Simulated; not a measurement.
## LaBi (honeycomb monolayer): G0W0 under other settings

A base run on LaBi (honeycomb monolayer), then changed inputs.

Method: G0W0 on PBE, plane waves, PAW.

In doubt: GW ran without a cut-off Coulomb interaction for the vacuum (step 5), so the values of those runs are not to be relied on.

## Step 1: The structure

The cell holds 2 atoms: 1 La and 1 Bi. Cell: a = 5.405 Å, b = 5.405 Å, c = 23.200 Å, α = 90.0°, β = 90.0°, γ = 120.0°. Vacuum lies along c.

The structure was relaxed with PBE. The runs that relaxed it are not among those shown. Spin-orbit coupling is left out unless a step names it. The default PAW set here is soft_2. Its files were made with PBE. The Coulomb interaction is cut off across the vacuum.

## Step 2: The base run: 3×3×1 mesh, 362 empty bands, screening to 42 eV

Now the one-shot GW correction: screening in the RPA, then the self-energy of the levels asked for.

input.yaml

```yaml
crystal:
  lattice:
    - [5.4052815204, 0.0, 0.0]
    - [-2.7026407602, 4.6811111113, 0.0]
    - [0.0, 0.0, 23.2]
  atoms:
    - { symbol: La, position: [0.3333333333, 0.6666666667, 0.4995783289] }
    - { symbol: Bi, position: [0.6666666667, 0.3333333333, 0.5004216711] }
  periodic: [true, true, false]
kpoints:
  mp_grid: { grid: [3, 3, 1] }
hamiltonian:
  xc: pbe
scf:
  occupations: { method: fixed }
gw:
  n_empty_bands: 362
  ecut_chi: 42.0
  qp_bands: [v2, c2]
  qp_kpoints: band_edges
  screening: { model: contour_deformation }
```

Command:

```console
dft run input.yaml --threads 4 --pin off --max-ram 13824MiB --backend cpu --events-out ev --progress --plain --runs-dir out
```

Numbers of over 12 decimals in the logs are rounded to 6 here.

Output:

```text
Engine: dft, aarch64-unknown-linux-gnu
Pseudopotentials: kind: paw
Pseudopotential: La, paw, valence charge 11, recommended cutoff 420 eV (normal), La.paw
Pseudopotential: Bi, paw, valence charge 15, recommended cutoff 420 eV (normal), Bi.paw
Functional definition: PBE
  parameter kappa = 0.804
  parameter beta = 0.066725
  exchange = pbe_x(kappa = kappa, mu = beta*pi^2/3)
  correlation = pbe_c(beta = beta)
Crystal: 2 atoms, lattice volume = 587.023 Å³
Basis set: ecut = 420 eV, 11447 PW (Γ)
Bands: 17, of which v1, the nominal top of the filled ones, is band 13 counted from 1 (12 counted from 0)
Symmetry: 6 space group operations
Space group: P3m1 (ITA 156), of the structure as read, at distance tolerance 8.4e-5 Å
k-points: 3 of 9 (time reversal used)
Non-local potential: La, projectors of the file, l = 0: 3, l = 1: 2, l = 2: 2, l = 3: 3
Non-local potential: Bi, projectors of the file, l = 0: 2, l = 1: 2, l = 2: 2, l = 3: 2
PAW form: soft (Blöchl's): semilocal exchange-correlation on the pseudo side does not see the compensation charge
PAW one-centre angular grid: La, 590 points (default); XC on 64 Gauss nodes
PAW one-centre angular grid: Bi, 590 points (default); XC on 64 Gauss nodes
Initial density: superposition of atomic densities (neutral atoms: chi_scale 0, normalization atom), corrected by the library's trained network
Initial wavefunctions: pseudopotential atomic-orbital guess
Functional: x = pbe(κ = 0.804, μ = 0.219515), c = pbe(β = 0.066725)
SCF iter   1: F=—  HF=-18646.608310 eV  |F-HF|=—  |Δ(HF+E_count)|=         —  Δρ=1.25e-3  dr2=1.65e-2  ethr=1.77e-3  ⟨swp⟩=6.3  Hψ=258  notcnv=0  defer=4
preconditioner: auto → Resta (q_TF=auto, 1.623 Å⁻¹)  ε∞=3.5  [insulator: Δε(μ)=1.328 eV  Ē_g=2.362 eV  n_scr=52 (ndim 8)  ℏωp=3.8 eV  f_vac=0.768  ε∞_Penn≈3.5  vacuum switching on, ρ_ref=4.0e-4 e/Å³]
SCF iter   2: F=—  HF=-18646.608409 eV  |F-HF|=—  |Δ(HF+E_count)|=   9.85e-5  Δρ=5.91e-4  dr2=3.21e-3  ethr=6.33e-5  ⟨swp⟩=4.3  Hψ=151  notcnv=0  defer=5
SCF iter   3: F=—  HF=-18646.609286 eV  |F-HF|=—  |Δ(HF+E_count)|=   8.77e-4  Δρ=2.87e-4  dr2=1.15e-3  ethr=1.23e-5  ⟨swp⟩=4.7  Hψ=98  notcnv=0  defer=5
SCF iter   4: F=—  HF=-18646.610146 eV  |F-HF|=—  |Δ(HF+E_count)|=   8.61e-4  Δρ=6.26e-5  dr2=6.85e-5  ethr=4.43e-6  ⟨swp⟩=4.3  Hψ=100  notcnv=0  defer=5
SCF iter   5: F=—  HF=-18646.610171 eV  |F-HF|=—  |Δ(HF+E_count)|=   2.45e-5  Δρ=2.17e-5  dr2=7.24e-6  ethr=2.63e-7  ⟨swp⟩=3.3  Hψ=101  notcnv=0  defer=4
SCF iter   6: F=—  HF=-18646.610167 eV  |F-HF|=—  |Δ(HF+E_count)|=   3.46e-6  Δρ=7.25e-6  dr2=6.85e-7  ethr=2.79e-8  ⟨swp⟩=3.0  Hψ=94  notcnv=0  defer=3
SCF iter   7: F=—  HF=-18646.610167 eV  |F-HF|=—  |Δ(HF+E_count)|=   9.61e-8  Δρ=2.46e-6  dr2=2.03e-7  ethr=3.85e-10  ⟨swp⟩=10.3  Hψ=325  notcnv=0
SCF iter   8: F=-18646.610167 eV  HF=-18646.610167 eV  |F-HF|=8.14e-9  |Δ(HF+E_count)|=   1.20e-8  Δρ=1.31e-6  dr2=1.66e-8  ethr=3.85e-10  ⟨swp⟩=3.3  Hψ=125  notcnv=0
SCF 1 converged in 8 iterations: F = -18646.610167 eV  dr2 = 1.66e-8
[...]
NSCF: frozen V_eff on 3 k-points
G₀W₀ screening: q 1/3
[... further progress lines ...]
NSCF: frozen V_eff on 1 k-points
SCF converged after 8 iterations
Free energy (F): -18646.610167 eV
Harris-Foulkes:  -18646.610167 eV  (|F-HF|=8.14e-9)
Internal energy: -18646.610167 eV  (E = F + TS)
E sigma→0 (E₀):  -18646.610167 eV
Fermi energy:    -4.022652 eV
--- Per-component energies (eV) ---
  E_band       = -500.890672
  E_kinetic    = 493.373902
  E_local      = -14621.491496  (includes V_loc(G=0)·N_el)
  E_nonlocal   = 654.244150
  E_hartree    = 6806.086612
  E_xc         = -287.585356
  E_vxc        = -287.924559  (∫ρ·V_xc dr)
  E_paw        = -16081.284680  (= ΣΔE_a)
  E_vpaw       = -351.255351  (= ΣTr[D̂ρ^β])
  E_aug_tail   = -0.000436  (compensation charges beyond the density's cutoff)
  E_ewald      = 4390.047138
  E_smearing   = -0.000000  (= −TS)
  E_closure    = 0.000000  (closes the sum)
  Σ components = -18646.610167   (vs F -18646.610167, Δ=0.00e0)
--- Band table (eV) ---
  k-point 0: bands = [... 9 lower, -13.1877, -4.9738, -4.9738, -4.1502, -2.7384, -2.3095, -2.3095, -2.3024]
  k-point 1: bands = [... 9 lower, -12.9140, -5.1932, -4.3879, -4.3182, -2.3640, -2.3494, -2.3272, -2.3043]
  k-point 2: bands = [... 9 lower, -12.7730, -5.0064, -4.4443, -4.0227, -2.4401, -2.4207, -2.3429, -2.3246]
--- G₀W₀: contour deformation, 6 samples at zero and on the imaginary axis and 1 off it, 9 q-points, 362 empty bands' worth ---
  eigenvalues of the whole cell's RPA ε∞ on this k-mesh (on a slab, of 1 + 4πα/V) = 1.1556, 2.4440, 2.4440; static W/v taken at q = 0 is 0.601975
  gw.qp_kpoints: band_edges: 3 of 3 stored k-points solved, in 1 pass; an edge of the gap read off the rows below is read off those points alone
  `?` marks the rows in doubt; gw_qp.tsv's column doubts and the gw_qp event give each row's grounds
    ik  band        ε_KS         Σx   Σc(E_QP)       V_xc       Z   E_QP_lin       E_QP  E_QP is
     0    12     -4.9738   -14.2554     1.4962   -12.3090  0.6696    -5.4389    -5.4241  root
     0    13     -4.1502   -11.6362     0.8370   -10.2488  0.7085    -4.7150    -4.7005  root
     0    14     -2.7384    -5.3830    -3.9265   -10.1636  0.6985    -1.8311    -1.8843  root
     0    15     -2.3095   -20.0694    -9.5826   -33.9252  0.5059     0.9252     1.9637  root ?
     1    12     -4.3879   -11.8534     0.8382   -10.4593  0.6951    -4.9599    -4.9439  root
     1    13     -4.3182   -14.6703     1.0036   -13.3369  0.6939    -4.6530    -4.6480  root
     1    14     -2.3640   -11.7275    -7.0556   -20.4020  0.5984    -0.3097    -0.7451  root ?
     1    15     -2.3494   -19.6000    -9.2190   -33.0570  0.5133     0.8428     1.8885  root ?
     2    12     -4.4443   -12.1121     0.8521   -10.7189  0.6903    -5.0010    -4.9854  root
     2    13     -4.0227   -13.5749     1.0621   -12.0240  0.7112    -4.5224    -4.5114  root
     2    14     -2.4401    -7.8548    -3.7869   -12.5284  0.6805    -1.4974    -1.5534  root
     2    15     -2.4207    -7.9789    -3.9637   -12.8743  0.6748    -1.4226    -1.4890  root
```

Elapsed: 62 s, on 4 threads of Arm Neoverse V1, shared host; peak memory 3.5 GiB; 3.8 min of CPU time.

This step gave:

```
bands summed                                 : 375
plane waves in the screening matrix          : 355
q-points in the mesh                         : 9
G0W0 gap on the mesh                         : 2.627 eV
k of the valence top                         : 0.3333, 0.3333, 0
k of the conduction bottom                   : 0, 0, 0
starting gap on the mesh                     : 1.284 eV
Z at the valence top                         : 0.7112
Z at the conduction bottom                   : 0.6985
least direct G0W0 gap on the computed points : 2.816 eV
```

The gap on the mesh goes from 1.28 eV to 2.63 eV, a correction of +1.34 eV. Between the two edge states, bare exchange in place of the xc potential would open the gap by 6.33 eV, and correlation takes back 4.99 eV.

## Step 3: Variant: frequency model

input.yaml, as its differences from that of step 2:

```diff
@@ -20,2 +20,2 @@
   qp_kpoints: band_edges
-  screening: { model: contour_deformation }
+  screening: { model: godby_needs }
```

Output:

```text
[...]
Crystal: 2 atoms, lattice volume = 587.023 Å³
Basis set: ecut = 420 eV, 11447 PW (Γ)
Bands: 17, of which v1, the nominal top of the filled ones, is band 13 counted from 1 (12 counted from 0)
[... 1 set-up line as in the run before ...]
[...]
k-points: 3 of 9 (time reversal used)
[...]
SCF iter   1: F=—  HF=-18646.608310 eV  |F-HF|=—  |Δ(HF+E_count)|=         —  Δρ=1.25e-3  dr2=1.65e-2  ethr=1.77e-3  ⟨swp⟩=6.3  Hψ=258  notcnv=0  defer=4
[...]
SCF iter   8: F=-18646.610167 eV  HF=-18646.610167 eV  |F-HF|=8.14e-9  |Δ(HF+E_count)|=   1.20e-8  Δρ=1.31e-6  dr2=1.66e-8  ethr=3.85e-10  ⟨swp⟩=3.3  Hψ=125  notcnv=0
SCF 1 converged in 8 iterations: F = -18646.610167 eV  dr2 = 1.66e-8
[...]
NSCF: frozen V_eff on 3 k-points
G₀W₀ screening: q 1/3
[... further progress lines ...]
[...]
SCF converged after 8 iterations
Free energy (F): -18646.610167 eV
[...]
GN-PPA: 728476/1198273 pairs with Re ω̃² < 0 across q-mesh
[...]
0    12     -4.9738   -14.2554     1.2847   -12.3090  0.7521    -5.6422    -5.6356  root
     0    13     -4.1502   -11.6362     0.6527   -10.2488  0.7763    -4.8914    -4.8848  root
     0    14     -2.7384    -5.3830    -3.8810   -10.1636  0.7838    -1.8253    -1.8388  root
     0    15     -2.3095   -20.0694    -9.9387   -33.9252  0.6836     2.0409     1.6077  root ?
     1    12     -4.3879   -11.8534     0.6293   -10.4593  0.7678    -5.1601    -5.1527  root
     1    13     -4.3182   -14.6703     0.8557   -13.3369  0.7601    -4.7988    -4.7959  root
     1    14     -2.3640   -11.7275    -6.3409   -20.4020  0.7342     0.0909    -0.0304  root ?
     1    15     -2.3494   -19.6000    -9.6218   -33.0570  0.6869     1.8918     1.4858  root ?
     2    12     -4.4443   -12.1121     0.6391   -10.7189  0.7646    -5.2057    -5.1984  root
     2    13     -4.0227   -13.5749     0.9134   -12.0240  0.7714    -4.6653    -4.6602  root
     2    14     -2.4401    -7.8548    -3.7376   -12.5284  0.7623    -1.4906    -1.5042  root
     2    15     -2.4207    -7.9789    -3.8913   -12.8743  0.7606    -1.4007    -1.4167  root
[key lines of the parts left out:]
Fermi energy:    -4.022652 eV
```

Wall time 65 s (4 threads); peak memory 3.5 GiB; 4 min of CPU time.

The G0W0 gap on the mesh is 2.821 eV.

Against the base:

| setting | base | variant |
| --- | --- | --- |
| frequency model | contour deformation | plasmon pole |

| quantity | variant | base |
| --- | --- | --- |
| starting gap on the mesh | 1.284 | 1.284 |
| G0W0 gap on the mesh | 2.821 | 2.627 |
| least direct G0W0 gap on the computed points | 3.046 | 2.816 |
| Z at the valence top | 0.771 | 0.711 |
| Z at the conduction bottom | 0.784 | 0.699 |

## Step 4: Variant: taller cell

The cell differs from the one that the last finished run ended in (c 23.200 → 35.200 Å).

input.yaml

```yaml
crystal:
  lattice:
    - [5.4052815204, 0.0, 0.0]
    - [-2.7026407602, 4.6811111113, 0.0]
    - [0.0, 0.0, 35.2]
  atoms:
    - { symbol: La, position: [0.3333333333, 0.6666666667, 0.4997220804] }
    - { symbol: Bi, position: [0.6666666667, 0.3333333333, 0.5002779196] }
  periodic: [true, true, false]
kpoints:
  mp_grid: { grid: [3, 3, 1] }
hamiltonian:
  xc: pbe
scf:
  occupations: { method: fixed }
gw:
  n_empty_bands: 550
  ecut_chi: 42.0
  qp_bands: [v2, c2]
  qp_kpoints: band_edges
  screening: { model: contour_deformation }
```

Output:

```text
[...]
Crystal: 2 atoms, lattice volume = 890.656 Å³
Basis set: ecut = 420 eV, 17319 PW (Γ)
Bands: 17, of which v1, the nominal top of the filled ones, is band 13 counted from 1 (12 counted from 0)
[... 1 set-up line as in the run before ...]
[...]
k-points: 3 of 9 (time reversal used)
[...]
SCF iter   1: F=—  HF=-18646.608504 eV  |F-HF|=—  |Δ(HF+E_count)|=         —  Δρ=1.01e-3  dr2=1.66e-2  ethr=1.77e-3  ⟨swp⟩=6.3  Hψ=260  notcnv=0  defer=3
[...]
SCF iter   8: F=-18646.610150 eV  HF=-18646.610150 eV  |F-HF|=2.85e-9  |Δ(HF+E_count)|=   1.86e-8  Δρ=1.19e-6  dr2=2.50e-8  ethr=3.85e-10  ⟨swp⟩=12.0  Hψ=311  notcnv=0
SCF 1 converged in 8 iterations: F = -18646.610150 eV  dr2 = 2.50e-8
[...]
G₀W₀ screening: q 1/3
[... further progress lines ...]
[...]
SCF converged after 8 iterations
Free energy (F): -18646.610150 eV
[...]
0    12     -4.9738   -14.2554     1.4912   -12.3089  0.6696    -5.4442    -5.4290  root
     0    13     -4.1501   -11.6361     0.8352   -10.2488  0.7084    -4.7168    -4.7023  root
     0    14     -2.7383    -5.3837    -3.9289   -10.1647  0.6985    -1.8334    -1.8863  root
     0    15     -2.3093   -20.0694    -9.5850   -33.9252  0.5058     0.9203     1.9614  root ?
     1    12     -4.3879   -11.8533     0.8358   -10.4592  0.6950    -4.9623    -4.9462  root
     1    13     -4.3181   -14.6703     0.9982   -13.3368  0.6939    -4.6585    -4.6533  root
     1    14     -2.3639   -11.7305    -7.0595   -20.4067  0.5983    -0.3135    -0.7472  root ?
     1    15     -2.3493   -19.6002    -9.2214   -33.0574  0.5132     0.8379     1.8864  root ?
     2    12     -4.4442   -12.1120     0.8496   -10.7188  0.6902    -5.0035    -4.9878  root
     2    13     -4.0226   -13.5748     1.0582   -12.0238  0.7112    -4.5265    -4.5153  root
     2    14     -2.4401    -7.8531    -3.7909   -12.5259  0.6805    -1.5029    -1.5581  root
     2    15     -2.4206    -7.9798    -3.9677   -12.8750  0.6747    -1.4274    -1.4931  root
[key lines of the parts left out:]
Fermi energy:    -4.022568 eV
```

It took 3.1 min on 4 threads; peak memory 7.3 GiB.

The G0W0 gap on the mesh is 2.629 eV.

Against the base:

| setting | base | variant |
| --- | --- | --- |
| empty bands | 362 | 550 |
| cell height (Å) | 23.2 | 35.2 |

| quantity | variant | base |
| --- | --- | --- |
| starting gap on the mesh | 1.284 | 1.284 |
| G0W0 gap on the mesh | 2.629 | 2.627 |
| least direct G0W0 gap on the computed points | 2.816 | 2.816 |
| Z at the valence top | 0.711 | 0.711 |
| Z at the conduction bottom | 0.698 | 0.699 |

## Step 5: Variant: repeated sheets, Coulomb interaction not cut

The cell differs from the one that the last finished run ended in (c 35.200 → 8.000 Å).

input.yaml

```yaml
crystal:
  lattice:
    - [5.4052815204, 0.0, 0.0]
    - [-2.7026407602, 4.6811111113, 0.0]
    - [0.0, 0.0, 8.0]
  atoms:
    - { symbol: La, position: [0.3333333333, 0.6666666667, 0.4987771539] }
    - { symbol: Bi, position: [0.6666666667, 0.3333333333, 0.5012228461] }
  periodic: [true, true, true]
kpoints:
  mp_grid: { grid: [3, 3, 1] }
hamiltonian:
  xc: pbe
scf:
  occupations: { method: fixed }
gw:
  n_empty_bands: 125
  ecut_chi: 42.0
  qp_bands: [v2, c2]
  qp_kpoints: band_edges
  screening: { model: contour_deformation }
```

Output:

```text
[...]
Crystal: 2 atoms, lattice volume = 202.422 Å³
Basis set: ecut = 420 eV, 3921 PW (Γ)
Bands: 17, of which v1, the nominal top of the filled ones, is band 13 counted from 1 (12 counted from 0)
[... 1 set-up line as in the run before ...]
[...]
k-points: 3 of 9 (time reversal used)
[...]
SCF iter   1: F=—  HF=-18646.558125 eV  |F-HF|=—  |Δ(HF+E_count)|=         —  Δρ=2.05e-3  dr2=1.74e-2  ethr=1.77e-3  ⟨swp⟩=3.3  Hψ=219  notcnv=0  defer=2
[...]
SCF iter   8: F=-18646.558228 eV  HF=-18646.558228 eV  |F-HF|=2.16e-8  |Δ(HF+E_count)|=   3.44e-7  Δρ=1.65e-6  dr2=8.90e-9  ethr=3.85e-10  ⟨swp⟩=6.0  Hψ=215  notcnv=0
SCF 1 converged in 8 iterations: F = -18646.558228 eV  dr2 = 8.90e-9
[...]
G₀W₀ screening: q 1/3
[... further progress lines ...]
[...]
SCF converged after 8 iterations
Free energy (F): -18646.558228 eV
[...]
0    12      0.0761   -14.2403     1.6862   -12.3020  0.6579    -0.1807    -0.1760  root
     0    13      0.9504   -12.1417     1.1304   -10.6514  0.6900     0.5837     0.5907  root
     0    14      2.1100    -3.8244    -3.5827    -7.8182  0.7029     2.5325     2.5210  root
     0    15      2.7463   -20.0547    -8.8124   -33.9086  0.4995     5.8306     7.7879  root ?
     1    12      0.6816   -12.1167     1.1407   -10.6013  0.6783     0.2987     0.3070  root
     1    13      0.7319   -14.6105     1.1643   -13.3222  0.6846     0.6072     0.6079  root
     1    14      2.5662    -6.4460    -4.7692   -12.0424  0.6517     3.4707     3.3935  root
     1    15      2.7068   -19.6442    -8.5001   -33.0988  0.5067     5.7488     7.6613  root ?
     2    12      0.6162   -12.3156     1.1594   -10.7943  0.6741     0.2464     0.2543  root
     2    13      1.0180   -13.4766     1.2480   -11.9262  0.7019     0.7112     0.7157  root
     2    14      2.6067    -9.3181    -4.0838   -14.3278  0.6626     3.6192     3.5326  root
     2    15      2.6357    -6.7637    -3.9154   -11.2860  0.6696     3.2713     3.2426  root
[key lines of the parts left out:]
Fermi energy:    1.017971 eV
```

Wall time 4.7 s (4 threads); peak memory 0.72 GiB; 16 s of CPU time.

Against the base:

| setting | base | variant |
| --- | --- | --- |
| empty bands | 362 | 125 |
| cell height (Å) | 23.2 | 8.0 |
| Coulomb cut-off | across the vacuum | none |

| quantity | variant | base |
| --- | --- | --- |
| starting gap on the mesh | 1.092 | 1.284 |
| G0W0 gap on the mesh | 1.805 | 2.627 |
| least direct G0W0 gap on the computed points | 1.930 | 2.816 |
| Z at the valence top | 0.702 | 0.711 |
| Z at the conduction bottom | 0.703 | 0.699 |

## Step 6: Summary of results

```
base                                         : 2.63 eV, 62 s
frequency model                              : 2.82 eV, 65 s
taller cell                                  : 2.63 eV, 3.1 min
repeated sheets, Coulomb interaction not cut : 1.81 eV, 4.7 s
```

**Reading.** Frequency model: the gap moves by +0.19 eV. Taller cell: the gap moves by +0.002 eV and the time by a factor of 3.0. The variant differs from the base in empty bands and cell height together, so the change can't be laid to one of them. Repeated sheets, Coulomb interaction not cut: the gap moves by −0.82 eV and the time by a factor of 0.076; such settings are too crude to quote. The variant differs from the base in empty bands, cell height and Coulomb cut-off together, so the change can't be laid to one of them. All runs here use a coarse mesh and modest cutoffs; they test settings and are not final values. Where an edge is built on 6p states of lead, bismuth or thallium, scalar-relativistic gaps usually stand too wide, by a few tenths to over one eV. Empty 4f levels lie among the conduction bands. Their place in the start is unsure; it enters the screening, and the edge itself where they lie low. The mesh in the plane is coarse for a sheet; gap and any exciton binding can still move on denser ones. The many-body steps are scalar-relativistic: spin-orbit coupling is not in them.

[Paths, hosts, dates, memory and timing lines, banners, echoed tables and standing remarks are left out of the program output.]

[Logs are printed without paths, hosts, clocks, repeated set-up lines and the standing remarks that a program may print on its own settings, such as how far it seeks lower states.]

[Runs of the session that timed out or met a known fault of the program may be left out.]

[Cells called generated may have been cut or substituted from an entry of the Crystallography Open Database or the Materials Project.]

[Hosts, paths, dates, database ids (printed as entryN), source tags and the programs' standing remarks are cut or masked in the printed files.]
